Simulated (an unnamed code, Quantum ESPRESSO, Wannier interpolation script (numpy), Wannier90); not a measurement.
# 1T CrSeTe monolayer: Hall conductivities by two programs, part 3 of 3

Aim: run one cell of 1T CrSeTe monolayer through two programs and see how far the Hall conductivities agree.

unnamed code, and Quantum ESPRESSO with Wannier90; PBE with U = 1.75 eV on Cr, plane waves, spinors with spin–orbit coupling; Wannier interpolation.

So far. Step 7 (Berry-phase sums): On the meshes from coarse to fine the spin Hall component z:xy at 300 K reads 0.229, 0.229 and 0.229 (hbar/e) e²/h. The last step changes it by under 1 %, so at the Fermi energy the sum has settled for this model. Step 8 (The state with spin–orbit coupling, Quantum ESPRESSO): The run ends ferromagnetic, in the typed pattern.

### Step 12. Sums over the zone

Level of this step: Wannier interpolation of PBE+U plane-wave DFT on spinors with spin-orbit coupling, PseudoDojo norm-conserving fully relativistic potentials; rigid bands, intrinsic parts; majority spin along the axis (Wannier interpolation script (numpy)).

The same sums are made on Wannier90's model.

A script takes Wannier90's subspace and gauge as they are, with no iterations of its own, and reads the exact spin matrices. Pairs of states closer than 0.02 eV are damped in the spin and orbital sums (the key broadening serves the optics alone). Meshes are rounded to multiples of the Wannier mesh, and the results are averaged over the point group, which imposes its zeros and equalities. The cell holds 16.1 Å along the normal, vacuum included. Logs give S/cm of that cell; tables and results give the sheet's conductance, and components with a current or field along the normal have no meaning. The axis is that of the majority spin, which the programs print as a positive magnetization.

berry.in reads:

```
seed = w
model = wannier90
reduce_mesh = true
fermi_energy = 0.79396
temperature = 300
threads = 4
electrons = 18
moments = -0.000 -0.000 2.986  0.000 -0.000 -0.229  0.000 -0.000 -0.126
meshes = 55 55 1  115 115 1  170 170 1
outer_window = -12.51 20.81
frozen_window = -12.51 3.79
broadening = 0.1
plane = -0.5 -0.5 -0.0  1 0 0  0 1 0
plane_points = 61
node_window = 0.2
node_mesh = 14
```

The run is started by

```sh
$ python berry.py berry.in
```

The log of the run:

```text
Wannier interpolation of Berry-phase quantities

 bands 94, functions 28, k-points 25 (5 5 1), neighbours 8
 states in the outer window: 81 to 93; frozen: 22 to 23
 subspace: Omega_I = 30.2968 A^2 [...]; least singular value of the projections 2.11e-01; [...]; share on the trial orbitals 0.9189
 total spread 35.7028 A^2
   n      centre (A)                     spread (A^2)
   1    0.0000   -0.0008    7.1037     1.5678
   2    0.0000   -0.0052    6.9541     1.6638
   3    0.0000   -0.0035    8.2825     0.7691
   4   -0.0003   -0.0288    8.3231     1.2609
   5    0.0000   -0.0079    8.1855     0.8067
   6    0.0002   -0.0305    8.1383     1.0190
[...]
sums are averaged over 6 operations of the point group (3 with time reversal)
 Fermi level of the model for 18 electrons at 300 K: 0.8528 eV (+59 meV from the typed one)
 model ready after 2 s

 anomalous Hall conductivity at the Fermi level (S/cm)
   mesh            T = 0: yz          zx          xy    |  T: yz          zx          xy       seconds   points summed
   55   55    1          0.0         0.0        47.4  |         0.0         0.0        47.3       1.4      3025
  115  115    1          0.0         0.0        47.1  |         0.0         0.0        46.4       1.1      2500
  170  170    1          0.0         0.0        46.6  |         0.0         0.0        46.4       2.3      5250
 mesh 55 55 1: spin Hall z:xy x:yz y:zx      55.7       8.7       4.4; orbital     360.0     -16.6     185.9; Nernst   0.000   0.000   0.003
 mesh 115 115 1: spin Hall z:xy x:yz y:zx      56.3       8.7       4.5; orbital     359.9     -16.6     186.0; Nernst   0.000   0.000   0.005
 mesh 170 170 1: spin Hall z:xy x:yz y:zx      56.2       8.7       4.5; orbital     359.6     -16.6     186.0; Nernst   0.000   0.000   0.003
 largest part removed by the averaging on the shifted mesh 55 55 1 (noise of model and mesh): ahc 0, shc 1, ohc 1

 at the Fermi level, T = 300 K: states below 18.000, density of states 1.079 /eV a cell
 anomalous Nernst conductivity yz zx xy (A/(m K)):     0.000     0.000     0.003
 plasma energies xx yy zz (eV):    2.855    2.855    0.000
 spin moment of the model (muB):    0.000    0.000    2.751
 orbital moment about the atoms (muB):   0.0000   0.0000  -0.0122
 spin Hall conductivity ((hbar/e) S/cm); rows current, columns field
   x        13.1        0.0        0.0
             0.0      -13.1        8.7
             0.0       -4.5        0.0
   y         0.0      -13.1       -8.7
           -13.1        0.0        0.0
             4.5        0.0        0.0
   z         0.0       56.2        0.0
           -56.2        0.0        0.0
             0.0        0.0        0.0
 orbital (atom-centred) Hall conductivity ((hbar/e) S/cm); rows current, columns field
   x        57.3        0.0        0.0
             0.0      -57.3      -16.6
             0.0     -186.0        0.0
   y         0.0      -57.3       16.6
           -57.3        0.0        0.0
           186.0        0.0        0.0
   z         0.0      359.6        0.0
          -359.6        0.0        0.0
             0.0        0.0        0.0
 Berry curvature dipole D_ab:   0.0000   0.0039   0.0000  -0.0039   0.0000   0.0000   0.0000   0.0000   0.0000

[...]
curvature map on 61 x 61 points: largest |Omega| x y z (A^2)        2.3        3.1        9.8

 touching points of neighbouring bands within 0.2 eV: 0 found (0 s; the search isn't exhaustive)
    k (fractional)              lower band  E-EF (eV)  Chern number

 done after 9 s
```

It took 9.3 s on 4 threads of Arm Neoverse V1, shared host; peak memory 0.19 GiB.

Counting electrons on the dense mesh moves the Fermi energy by +59 meV from the typed one; the mesh and smearing of the self-consistent run and the miss of the model all enter. All sums of the script use the moved value.

The model follows the run's bands within 1.5 eV of the Fermi energy to 10 meV r.m.s. and 44 meV at worst, inside the 50 and 400 meV that were set as limits.

On the meshes from coarse to fine the Hall conductance at 300 K reads 0.196, 0.193 and 0.193 e²/h. The last step changes it by under 1 %, so at the Fermi energy the sum has settled for this model.

On the meshes from coarse to fine the spin Hall component z:xy at 300 K reads 0.231, 0.234 and 0.233 (hbar/e) e²/h. The last step changes it by under 1 %, so at the Fermi energy the sum has settled for this model.

### Step 13. Side by side

Potentials: norm-conserving in the unnamed code, norm-conserving in Quantum ESPRESSO (PseudoDojo in both, but not the same files for Te). Cutoffs 1020 and 1088.5 eV, self-consistent meshes 7×7×1 and 7×7×1, smearing 0.05 and 0.05 eV. U acts on each program's own orbitals.

```
                                              quantity  unnamed  Quantum ESPRESSO
                          Hall conductivity, xy (e²/h)    0.191             0.193
                        Nernst conductivity, xy (nA/K)    0.008             0.005
                spin Hall conductivity ((hbar/e) e²/h)    0.229             0.233
miss along the path near the Fermi energy, r.m.s. (eV)  0.01409              0.01
```

The runs together. Anomalous Hall conductivity against shift of the Fermi energy, zero at the neutral filling:

```
shift of the Fermi energy (eV)  unnamed (e²/h)  Quantum ESPRESSO (e²/h)
                         -1.50           1.53                     1.68
                         -1.40          -1.03                   -0.998
                         -1.30          -1.69                    -1.62
                         -1.20          -1.24                    -1.31
                         -1.10          -1.13                    -1.29
                         -1.00         -0.542                   -0.494
                         -0.90         -0.314                   -0.249
                         -0.80          0.184                    0.222
                         -0.65          0.448                    0.436
                         -0.55          0.344                    0.335
                         -0.45          0.215                    0.218
                         -0.35          0.182                    0.235
                         -0.25          0.261                    0.246
                         -0.15          0.237                    0.262
                         -0.05          0.193                    0.194
                          0.00          0.191                    0.193
                          0.05          0.191                    0.193
                          0.15          0.191                    0.195
                          0.25          0.192                      0.2
                          0.35          0.198                    0.209
                          0.45          0.211                     0.22
                          0.55          0.237                    0.239
                          0.65          0.274                    0.267
                          0.80          0.336                    0.318
                          0.90          0.369                    0.347
                          1.00          0.345                    0.323
                          1.10          0.279                    0.248
                          1.20          0.219                    0.202
                          1.30          0.068                    0.064
                          1.40         -0.163                   -0.157
                          1.50           -0.3                   -0.291
```

### Step 14. By hand

The log gives 46.4 S/cm for a cell 16.08 Å high. A sheet's conductance is that value times the height: 46.4 S/cm × 16.08×10⁻⁸ cm = 0.746×10⁻⁵ S. One quantum is e²/h = 3.874×10⁻⁵ S, so the sheet carries 0.193 e²/h, whatever the vacuum.

### Step 15. Outcome

```json
{
  "Hall conductivity, xy, the unnamed code": "0.191 e²/h",
  "Hall conductivity, xy, Quantum ESPRESSO": "0.193 e²/h",
  "spin Hall conductivity, the unnamed code": "0.229 (hbar/e) e²/h",
  "spin Hall conductivity, Quantum ESPRESSO": "0.233 (hbar/e) e²/h"
}
```

What this shows: The Hall conductivities, 0.191 and 0.193, differ by 1.0 % of the larger. The spin Hall conductivities, 0.229 and 0.233, differ by 1.7 % of the larger. A shift of the Fermi energy by ±0.1 eV moves the largest component of the unnamed-code model between 0.191 and 0.201 e²/h. Over the scan the two curves (xy) lie furthest apart at a shift of -1.15 eV (-1.43 against -1.69), which is 15 % of the larger curve's peak. Both models are summed by one script on like meshes, so this tests the states and the Wannier functions, not the sum. The spin operators differ too: projected for the unnamed code, exact for Quantum ESPRESSO. From the self-consistent run with spin–orbit coupling to the sums, without any relaxation, topology or separate path step: 16 core-minutes on shared hosts (the first; also minimised its own functions). The self-consistent runs give net moments of 2.84 and 2.84 μB a cell. In the results only the spin Hall component with the spin along the moments is given; where spin–orbit splittings are small, it also hangs on the damping of close pairs (0.02 eV here). Only the intrinsic part is computed; wherever there are carriers, scattering adds side-jump and skew parts of either sign. The typed magnetic state was kept; it was not shown to be the lowest, and a real sample may order otherwise.

[Logs and program files are shortened in this print: banners, set-up blocks, solver, clock and traceback lines can be left out without a mark of their own.]

[Logs are printed without paths, hosts, clocks, repeated set-up lines and the standing remarks that a program may print on its own settings, such as how far it seeks lower states.]

[Hosts, paths, dates, database ids (printed as entryN), source tags and the programs' standing remarks are cut or masked in the printed files.]

[Where a cell is said to come from a database of computed structures, the database is the Materials Project.]

[Lattice constants of own cells that a recipe calls measured were typed without a cited source.]

[This study's Quantum ESPRESSO runs used version 7.5.]
